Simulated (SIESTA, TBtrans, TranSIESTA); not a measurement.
# 2 layers of Au in Li(100), on the host's in-plane sites (relaxed at zero bias, lead layers held): electron transport, part 2 of 4

Which level of theory is enough for the transmission of 2 layers of Au in Li(100), on the host's in-plane sites (relaxed at zero bias, lead layers held)? The current runs along the third cell vector; the first and last atoms are layers of the leads.

SIESTA 5.4.2, TranSIESTA 5.4.2 and TBtrans 5.4.2; PBE, numerical atomic orbitals (DZP), PseudoDojo norm-conserving files converted to PSML; other levels are named step by step (the session's first sound run).

So far. Step 2 (Relaxation with the leads held): The path lists 20 of the run's 21 geometries; the energy of the last one is missing from the table. From the first geometry to the last the energy changes by -0.523 eV. Step 3 (The electrode): SIESTA lists orbital radii in bohr. The longest on the lead's atoms, 8.99 bohr, is 4.76 Å, so two such orbitals overlap up to 9.51 Å; the nearest atoms of layers two apart are 8.94 Å apart.

## Step 4: The junction at zero bias, case PBE, DZP

This step: PBE, numerical atomic orbitals (DZP), PseudoDojo norm-conserving files converted to PSML; open system by non-equilibrium Green functions (TranSIESTA 5.4.2).

System of this step: 2 layers of Au in Li(100), on the host's in-plane sites as built, then relaxed. The cell holds 14 atoms: 12 Li and 2 Au. Cell: a = 3.440 Å, b = 3.440 Å, c = 23.704 Å, α = 90.0°, β = 90.0°, γ = 90.0°. Regions: left electrode layer, 4 atoms (4 Li); scattering region, 6 atoms (4 Li and 2 Au); right electrode layer, 4 atoms (4 Li). The structure's axis is c.

The scattering region is made self-consistent with the leads attached; the density comes from a contour in the complex plane, and the charge is free to flow in or out.

Contents of DEV.fdf:

```
SystemLabel DEV
NumberOfAtoms 14
NumberOfSpecies 2
%block ChemicalSpeciesLabel
  1 3 Li
  2 79 Au
%endblock ChemicalSpeciesLabel
LatticeConstant 1.0 Ang
%block LatticeVectors
  3.440000 0.000000 0.000000
  0.000000 3.440000 0.000000
  0.000000 0.000000 23.703806
%endblock LatticeVectors
AtomicCoordinatesFormat Ang
%block AtomicCoordinatesAndAtomicSpecies
  0.000000 0.000000 0.860000 1
  1.720000 1.720000 2.580000 1
  0.000000 0.000000 4.300000 1
  1.720000 1.720000 6.020000 1
  0.000000 0.000000 8.131715 1
  1.720000 1.720000 9.924149 1
  -0.000000 -0.000000 10.991265 2
  1.720000 1.720000 12.712578 2
  -0.000000 0.000000 13.779719 1
  1.720000 1.720000 15.572144 1
  0.000000 0.000000 17.683806 1
  1.720000 1.720000 19.403806 1
  0.000000 0.000000 21.123806 1
  1.720000 1.720000 22.843806 1
%endblock AtomicCoordinatesAndAtomicSpecies
XC.Functional GGA
XC.Authors PBE
PAO.BasisSize DZP
PAO.EnergyShift 0.01 Ry
PAO.SplitNorm 0.15
Mesh.Cutoff 300 Ry
ElectronicTemperature 300 K
Spin non-polarized
MaxSCFIterations 200
SCF.MustConverge true
SCF.DM.Tolerance 0.002
SCF.H.Tolerance 0.03 eV
TS.SCF.DM.Tolerance 0.0001
TS.SCF.H.Tolerance 2.205e-04 Ry
SCF.Mixer.Method Pulay
SCF.Mixer.Weight 0.05
SCF.Mixer.History 10
WriteMullikenPop 1
PAO.Polarization.NonPerturbative true
%block kgrid.MonkhorstPack
  8 0 0 0.0
  0 8 0 0.0
  0 0 2 0.0
%endblock kgrid.MonkhorstPack
%block TS.Elecs
  Left
  Right
%endblock TS.Elecs
%block TS.Elec.Left
  HS ELEC.TSHS
  DM-init bulk
  chemical-potential Left
  semi-inf-direction -A3
  electrode-position 1
  bulk true
  Eta 0.0001 eV
  Out-of-core true
  tbt.Out-of-core false
%endblock TS.Elec.Left
%block TS.Elec.Right
  HS ELEC.TSHS
  DM-init bulk
  chemical-potential Right
  semi-inf-direction +A3
  electrode-position end -1
  bulk true
  Eta 0.0001 eV
  Out-of-core true
  tbt.Out-of-core false
%endblock TS.Elec.Right
%block TS.ChemPots
  Left
  Right
%endblock TS.ChemPots
%block TS.ChemPot.Left
  mu V/2
  contour.eq
    begin
      C-Left
      T-Left
    end
%endblock TS.ChemPot.Left
%block TS.Contour.C-Left
  part circle
  from -130.0 eV + V/2 to -10 kT + V/2
  points 40
  method g-legendre
%endblock TS.Contour.C-Left
%block TS.Contour.T-Left
  part tail
  from prev to inf
  points 10
  method g-fermi
%endblock TS.Contour.T-Left
%block TS.ChemPot.Right
  mu -V/2
  contour.eq
    begin
      C-Right
      T-Right
    end
%endblock TS.ChemPot.Right
%block TS.Contour.C-Right
  part circle
  from -130.0 eV - V/2 to -10 kT - V/2
  points 40
  method g-legendre
%endblock TS.Contour.C-Right
%block TS.Contour.T-Right
  part tail
  from prev to inf
  points 10
  method g-fermi
%endblock TS.Contour.T-Right
TS.Elecs.Neglect.Principal true
TS.Contours.Eq.Pole 2.5 eV
%block TS.Contours.nEq
  neq
%endblock TS.Contours.nEq
%block TS.Contour.nEq.neq
  part line
  from -|V|/2 - 5 kT to |V|/2 + 5 kT
  delta 0.02 eV
  method mid-rule
%endblock TS.Contour.nEq.neq
Diag.ParallelOverK true
SaveElectrostaticPotential true
DM.UseSaveDM true
SolutionMethod transiesta
TS.Voltage 0 eV
TS.SCF.dQ.Converge false
TS.Contours.nEq.Eta 0.005 eV
```

Run with:

```
$ OMP_NUM_THREADS=1 mpirun -n 4 siesta DEV.fdf > dzp.scf0.out
```

The log of the run:

```text
[set-up: chosen lines alone; mixer, timer, moment and ruler lines and repeats of a warning are left out throughout]
                           *  WELCOME TO SIESTA  *
reinit: Reading from file DEV.fdf
reinit: System Label: DEV
Semicore shell(s) with  2 electrons included in the valence for Li
Semicore shell(s) with  8 electrons included in the valence for Au
# WARNING: This information might be incomplete!
siesta: System type = bulk
initatomlists: Number of atoms, orbitals, and projectors:     14   110   146
redata: Spin configuration                          = none
redata: Mesh Cutoff                                 =   300.0000 Ry
redata: Max. number of SCF Iter                     =      200
Total number of electrons:    74.000000
siesta: k-grid: Number of k-points = 77
Electrode: Left has very few k-points in the semi-infinite direction, at least 20 is recommended.
ts: Voltage                                         =    0.0000 Volts
ts: Electronic temperature                          =  300.000000 K
ts: Solution method                                 =    BTD
ts:           >> Electrodes <<
ts: >> Left
ts:   Semi-infinite direction for electrode         = negative wrt. E3
ts:   Chemical shift                                =    0.000000 eV
ts:   Electronic temperature                        =  300.000000 K
ts:   Bulk H, S in electrode region                 =    T
ts: >> Right
ts:   Semi-infinite direction for electrode         = positive wrt. E3
ts:   Chemical shift                                =    0.000000 eV
ts:   Electronic temperature                        =  300.000000 K
ts:   Bulk H, S in electrode region                 =    T
ts:            >> Residual contour <<
ts:    Number of poles                              =   16
ts:          >> Equilibrium contour <<
 Left principal cell is extending out with 64 elements:
    Atom 4 connects with atom 1
    Orbital 23 connects with orbital 5
    Hamiltonian value: |H(23,2357)|@R=2 =  0.223E-02 eV
    Overlap          :  S(23,2357)|@R=2 = -0.655E-05
 Right principal cell is extending out with 64 elements:
    Atom 1 connects with atom 4
    Orbital 5 connects with orbital 23
    Hamiltonian value: |H(5,3551)|@R=-2 =  0.223E-02 eV
    Overlap          :  S(5,3551)|@R=-2 = -0.655E-05
Attempting to read DM, EDM from TSDE file... Failed...
Attempting to read DM from file... Failed...
transiesta: Initialization run using siesta
InitMesh: MESH = 36 x 36 x 250 = 324000
InitMesh: Mesh cutoff (required, used) =   300.000   302.684 Ry
[...]
iscf     Eharris(eV)        E_KS(eV)     FreeEng(eV)     dDmax    Ef(eV) dHmax(eV)
   scf:    1    -6481.154084    -9119.773629    -9119.793859  0.967062 -4.118834427.349161
   scf:    2    -4694.380246    -9216.949904    -9216.955029  4.037311-15.256928411.477714
   scf:    3   -10496.799990    -9947.801012    -9947.811020  2.946429 -8.695620256.698192
   scf:    4    -8647.385603    -9358.229906    -9358.246636  2.371675-14.335643385.778101
   scf:    5   -10292.260265   -10307.920587   -10307.926234  2.464814 -3.836617 61.613690
[... further lines left out ...]
ts-scf:  198    -6472.089869    -6242.266268    -6242.266268126.756205 -6.015365118.925671
ts-q:   100.749    11.307   -50.459    11.307   -36.778 -0.372E+02
ts-scf:  199    10688.296346    -2832.541911    -2832.541911384.273088 -6.015365538.906489
ts-q:    61.733    11.307    -9.199    11.307    -8.965 -0.712E+01
ts-scf:  200    -8017.418964    -6326.466491    -6326.466491393.474041 -6.015365129.423562
SCF_NOT_CONV: SCF did not converge in maximum number of steps (required).
[...]
Stopping Program from Node:    0
```

Elapsed: 4 min, on 4 MPI ranks of Arm Neoverse V2, shared host; peak memory 0.86 GiB.

The run stopped without converging, so none of its numbers is a property of the system.

The cycle did not converge within its cap.

## Step 5: Self-consistent junction, 0 V, case basis DZ

This step: PBE, numerical atomic orbitals (DZ), PseudoDojo norm-conserving files converted to PSML; open system by non-equilibrium Green functions (TranSIESTA 5.4.2).

Changed here: basis DZ. A smaller basis is cheaper as a rule and a larger one more complete; the conductance shows what that is worth. The electrode was run again at this level first.

Changes to DEV.fdf since step 4:

```diff
@@ -32,3 +32,3 @@
 XC.Authors PBE
-PAO.BasisSize DZP
+PAO.BasisSize DZ
 PAO.EnergyShift 0.01 Ry
```

Run with:

```
$ OMP_NUM_THREADS=1 mpirun -n 4 siesta DEV.fdf > dz.scf0.out
```

The log of the run:

```text
[...]
initatomlists: Number of atoms, orbitals, and projectors:     14    68   146
siesta: k-grid: Number of k-points = 77
ts: Voltage                                         =    0.0000 Volts
Attempting to read DM, EDM from TSDE file... Failed...
Attempting to read DM from file... Failed...
InitMesh: MESH = 36 x 36 x 250 = 324000
[...]
iscf     Eharris(eV)        E_KS(eV)     FreeEng(eV)     dDmax    Ef(eV) dHmax(eV)
[...]
ts-scf:   80   -10530.492741   -10530.494449   -10530.494449  0.000243 -5.286382  0.002600
[...]
ts-scf:   82   -10530.492514   -10530.492500   -10530.492500  0.000384 -5.286382  0.001132
ts-q:    51.641    12.800    -1.214    12.800    -1.214  0.128E-01
ts-scf:   83   -10530.493245   -10530.492866   -10530.492866  0.000051 -5.286382  0.001042
[...]
SCF Convergence by DM+H criterion
max |DM_out - DM_in|         :     0.0000513031
max |H_out - H_in|      (eV) :     0.0010421446
     Q(TS) - Q(dev)          :     0.0128267693
SCF cycle converged after 83 iterations
Total charge                  [Q]  :     74.01283
Excess charge                [dQ]  :  1.28268E-02
siesta:         Total =  -10405.134953
siesta:         Fermi =      -5.286382
Job completed
```

The job ended after 35 s (4 MPI ranks; peak memory 0.73 GiB).

The open region is not held to a fixed charge; it ends 0.013 electron over neutrality, which is small.

## Step 6: Transmission at zero bias, case basis DZ

This step: PBE, numerical atomic orbitals (DZ), PseudoDojo norm-conserving files converted to PSML; open system by non-equilibrium Green functions (TBtrans 5.4.2).

With the Hamiltonian fixed, the transmission follows on an energy grid along the real axis; no further self-consistency is needed.

Contents of TBT.fdf:

```
TS.Voltage 0 eV
%block TBT.k
  14 0 0 0.0
  0 14 0 0.0
  0 0 1 0.0
%endblock TBT.k
%block TBT.Contour.line
  from -1.02 eV to 1.02 eV
  delta 0.04 eV
  method mid-rule
%endblock TBT.Contour.line
TBT.T.Bulk true
TBT.DOS.Gf true
TBT.T.Eig 0
TBT.Elecs.Eta 0.0001 eV
%include DEV.fdf
```

Run with:

```
$ OMP_NUM_THREADS=1 mpirun -n 4 tbtrans TBT.fdf > dz.tbt0.out
```

The log of the run:

```text
[set-up: chosen lines alone; mixer, timer, moment and ruler lines and repeats of a warning are left out throughout]
                           *  WELCOME TO TBtrans  *
reinit: Reading from file TBT.fdf
reinit: System Label: DEV
tbt: Number of transport k-points = 100
tbt: Electronic temperature (reference)             =  300.0000 K
tbt: No applied bias
tbt:           >> Electrodes <<
tbt: >> Left
tbt:   Chemical shift                               =    0.000000 eV
tbt:   Electronic temperature                       =  300.000000 K
tbt:   Electrode self-energy imaginary Eta          =  0.1000E-03 eV
tbt: >> Right
tbt:   Chemical shift                               =    0.000000 eV
tbt:   Electronic temperature                       =  300.000000 K
tbt:   Electrode self-energy imaginary Eta          =  0.1000E-03 eV
ts:              >> TBtrans contour <<
 Left principal cell is extending out with 4 elements:
    Atom 4 connects with atom 1
    Orbital 11 connects with orbital 2
    Hamiltonian value: |H(11,1190)|@R=2 =  0.505E-03 eV
    Overlap          :  S(11,1190)|@R=2 =  0.141E-05
 Right principal cell is extending out with 4 elements:
    Atom 1 connects with atom 4
    Orbital 2 connects with orbital 11
    Hamiltonian value: |H(2,1775)|@R=-2 =  0.505E-03 eV
    Overlap          :  S(2,1775)|@R=-2 =  0.141E-05
Region (6): [A]-device
  [ 5 -- 10 ]
  [ 1 -- 4 ]
  [ 5 -- 10 ]
  [ 11 -- 14 ]
  [ 5 -- 10 ]
Region (2): [TRI] device region
tbt: [memory] sum of electrode and sparse: 474.672 kB
tbt: Estimated file size of DEV.TBT.nc: 1.388 MB
[...]
Currents (ensure entire Fermi function window):
Left -> Right, V [V] / I [A]:  0.00000     V /  0.00000     A
Left -> Right, V [V] / P [W]:  0.00000     V /  0.00000     W
```

Elapsed: 1.9 s, on 4 MPI ranks; peak memory 0.16 GiB.

This step gave:

| Property | Result |
| --- | --- |
| transmission at the Fermi level | 0.9066 |
| open channels of the lead | 1.229 |
| conductance | 0.8994 G₀ |
| conductance per area | 5.89e14 S/m² |

One spin. Transmission against energy, zero at the Fermi level:

| energy (eV) | transmission |
| --- | --- |
| -1.000 | 0.573 |
| -0.920 | 0.600 |
| -0.800 | 0.634 |
| -0.720 | 0.649 |
| -0.600 | 0.688 |
| -0.520 | 0.706 |
| -0.440 | 0.730 |
| -0.320 | 0.777 |
| -0.240 | 0.806 |
| -0.160 | 0.839 |
| -0.040 | 0.858 |
| 0.000 | 0.907 |
| 0.040 | 0.921 |
| 0.160 | 0.973 |
| 0.240 | 0.959 |
| 0.320 | 0.983 |
| 0.440 | 1.06 |
| 0.520 | 1.07 |
| 0.600 | 1.08 |
| 0.720 | 1.11 |
| 0.800 | 1.13 |
| 0.920 | 1.14 |
| 1.000 | 1.14 |

At the mean Fermi level; k in fractions of b1, b2. Transmission by k, the first 40 of 100 rows:

| k1 | k2 | weight | t |
| --- | --- | --- | --- |
| -0.4286 | 0 | 0.0102 | 1.809 |
| -0.3571 | 0 | 0.0102 | 0.9811 |
| -0.2857 | 0 | 0.0102 | 0.8643 |
| -0.2143 | 0 | 0.0102 | 0.9859 |
| -0.1429 | 0 | 0.0102 | 0.932 |
| -0.07143 | 0 | 0.0102 | 0.933 |
| 0 | 0 | 0.005102 | 0.94 |
| 0.5 | 0 | 0.005102 | 1.979 |
| -0.4286 | 0.07143 | 0.0102 | 1.77 |
| -0.3571 | 0.07143 | 0.0102 | 0.8591 |
| -0.2857 | 0.07143 | 0.0102 | 0.867 |
| -0.2143 | 0.07143 | 0.0102 | 0.9942 |
| -0.1429 | 0.07143 | 0.0102 | 0.943 |
| -0.07143 | 0.07143 | 0.0102 | 0.9319 |
| 0 | 0.07143 | 0.0102 | 0.933 |
| 0.07143 | 0.07143 | 0.0102 | 0.9319 |
| 0.1429 | 0.07143 | 0.0102 | 0.943 |
| 0.2143 | 0.07143 | 0.0102 | 0.9942 |
| 0.2857 | 0.07143 | 0.0102 | 0.867 |
| 0.3571 | 0.07143 | 0.0102 | 0.8591 |
| 0.4286 | 0.07143 | 0.0102 | 1.77 |
| 0.5 | 0.07143 | 0.0102 | 1.956 |
| -0.4286 | 0.1429 | 0.0102 | 1.599 |
| -0.3571 | 0.1429 | 0.0102 | 0.00121 |
| -0.2857 | 0.1429 | 0.0102 | 0.854 |
| -0.2143 | 0.1429 | 0.0102 | 0.9977 |
| -0.1429 | 0.1429 | 0.0102 | 0.9751 |
| -0.07143 | 0.1429 | 0.0102 | 0.943 |
| 0 | 0.1429 | 0.0102 | 0.932 |
| 0.07143 | 0.1429 | 0.0102 | 0.943 |
| 0.1429 | 0.1429 | 0.0102 | 0.9751 |
| 0.2143 | 0.1429 | 0.0102 | 0.9977 |
| 0.2857 | 0.1429 | 0.0102 | 0.854 |
| 0.3571 | 0.1429 | 0.0102 | 0.00121 |
| 0.4286 | 0.1429 | 0.0102 | 1.599 |
| 0.5 | 0.1429 | 0.0102 | 1.812 |
| -0.4286 | 0.2143 | 0.0102 | 1.245 |
| -0.3571 | 0.2143 | 0.0102 | 0.4946 |
| -0.2857 | 0.2143 | 0.0102 | 0.7973 |
| -0.2143 | 0.2143 | 0.0102 | 0.9423 |

Mulliken DOS an atom, one spin over height of the atomic layer and energy from the Fermi level.

Values in states/eV, 22 rows by 6 columns, each cell a mean:
```
0.577 0.048 0.076 0.076 0.048 0.577
0.591 0.044 0.079 0.079 0.044 0.591
0.608 0.048 0.089 0.089 0.049 0.607
0.603 0.040 0.088 0.088 0.040 0.603
0.584 0.038 0.089 0.089 0.038 0.584
0.574 0.035 0.088 0.088 0.035 0.574
0.583 0.027 0.091 0.091 0.027 0.583
0.578 0.031 0.098 0.098 0.031 0.578
0.474 0.057 0.103 0.103 0.057 0.474
0.449 0.070 0.107 0.107 0.070 0.449
0.425 0.073 0.098 0.098 0.073 0.425
0.405 0.073 0.099 0.099 0.073 0.405
0.396 0.079 0.108 0.108 0.079 0.395
0.409 0.072 0.119 0.119 0.072 0.409
0.396 0.066 0.121 0.121 0.066 0.396
0.345 0.063 0.110 0.110 0.063 0.345
0.331 0.057 0.105 0.105 0.057 0.331
0.319 0.053 0.105 0.105 0.053 0.319
0.297 0.053 0.109 0.109 0.053 0.297
0.316 0.049 0.120 0.120 0.049 0.316
0.321 0.051 0.127 0.127 0.051 0.321
0.260 0.055 0.112 0.112 0.055 0.260
```
Columns: height of the atomic layer (Å) from 8.13 to 15.6 (not evenly spaced); rows upwards: energy from the Fermi level (eV) from -1 to 1.

One spin. Open channels of the lead against energy, zero at the Fermi level:

| energy (eV) | open channels of the lead |
| --- | --- |
| -1.000 | 0.943 |
| -0.920 | 0.984 |
| -0.800 | 1.05 |
| -0.720 | 1.07 |
| -0.600 | 1.13 |
| -0.520 | 1.13 |
| -0.440 | 1.13 |
| -0.320 | 1.13 |
| -0.240 | 1.17 |
| -0.160 | 1.19 |
| -0.040 | 1.19 |
| 0.000 | 1.23 |
| 0.040 | 1.23 |
| 0.160 | 1.23 |
| 0.240 | 1.19 |
| 0.320 | 1.25 |
| 0.440 | 1.33 |
| 0.520 | 1.33 |
| 0.600 | 1.37 |
| 0.720 | 1.37 |
| 0.800 | 1.37 |
| 0.920 | 1.37 |
| 1.000 | 1.37 |

One spin; device region. Table of density of states, device by energy, zero at the Fermi level; read off at these points:

energy (eV), density of states, device (states/eV) and a bar from the least value:
```
   -1.000       0.83 
   -0.920       0.95 #####
   -0.840       1.20 ################
   -0.800       0.93 ####
   -0.720       0.92 ####
   -0.600       0.98 ######
   -0.520       0.98 ######
   -0.440       1.02 ########
   -0.320       1.11 ############
   -0.280       1.42 ########################
   -0.240       1.14 #############
   -0.160       1.17 ##############
   -0.040       1.12 ############
    0.000       1.19 ###############
    0.040       1.22 ################
    0.160       1.27 ##################
    0.240       1.24 #################
    0.320       1.46 ##########################
    0.440       1.40 ########################
    0.520       1.39 #######################
    0.600       1.42 #########################
    0.720       1.46 ##########################
    0.760       1.55 ##############################
    0.800       1.45 ##########################
    0.920       1.42 ########################
    1.000       1.39 #######################
```

The conductance is 0.899 G0. The layers next to the electrodes carry up to 8.3 times the density of states of their neighbours, as a mean over the energy window, which a clean join to the bulk electrodes would not give, so these densities of states aren't the junction's own. In two junctions of this kind that were run again with their own Hamiltonian in the electrode layers, the excess vanished and the conductance moved by 4 and 5 % (one of them with a smaller broadening too); single k-points can move more. By hand: With G0 = 2e²/h = 77.48 µS, G = 0.899 × 77.48 µS = 69.7 µS, a resistance of 14.3 kΩ a cell. Per area that is a resistance of 0.00170 Ω µm², or 0.439 fΩ m² once the contact resistance of the lead's 1.213 channels (thermal mean) is taken off.

(Continued in part 3 of 4.)

[Logs are printed without paths, hosts, clocks, repeated set-up lines and the standing remarks that a program may print on its own settings, such as how far it seeks lower states.]

[Hosts, paths, dates, database ids (printed as entryN), source tags and the programs' standing remarks are cut or masked in the printed files.]

[The hand estimate by Mott's formula is printed only where it lies within 25 % of the full integral.]
